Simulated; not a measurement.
Entries from a set of simulations; values are calculated unless marked as measured.

## Pt wire along [100], 24 atoms a period: bands along the axis

The cell holds 24 atoms: 24 Pt. Its edges and angles: a = 16.725 Å, b = 16.725 Å, c = 4.095 Å, α = 90.0°, β = 90.0°, γ = 90.0°. Vacuum lies along a and b. The structure's axis is c.

```yaml
method: DFT PBE, plane waves, PAW; relaxation of a wire's period; PAW set soft_1 (and 1 further level or step)
program: unnamed code
settings_of_one_run: cutoff 420 eV, 1×1×21 k-mesh, Fermi-Dirac occupations, smearing width 0.05 eV, PAW set soft 1
cost: 2 runs, 10 min in all on 8 threads of Arm Neoverse V2, shared host (the runs of this entry)
notes: Values taken over the cell’s volume include its vacuum. Spin-orbit coupling is left out. Spin-orbit coupling is left out, which matters for the bands of heavy atoms.
cell_length_pbe: 4.095 Å
ballistic_conductance_by_band_crossings_a_lower_bound_pbe: 15 G₀
```

Under PBE the cell's length is 4.10 Å, and the bands cross the Fermi level 15 times between Γ and Z, which gives a perfect wire at least 15 G₀ (opposite crossings within one step of the path cancel in such a count). No spin was allowed, though thin wires with open d shells can turn magnetic.

[Logs are printed without paths, hosts, clocks, repeated set-up lines and the standing remarks that a program may print on its own settings, such as how far it seeks lower states.]

[Hosts, paths, dates, database ids (printed as entryN), source tags and the programs' standing remarks are cut or masked in the printed files.]
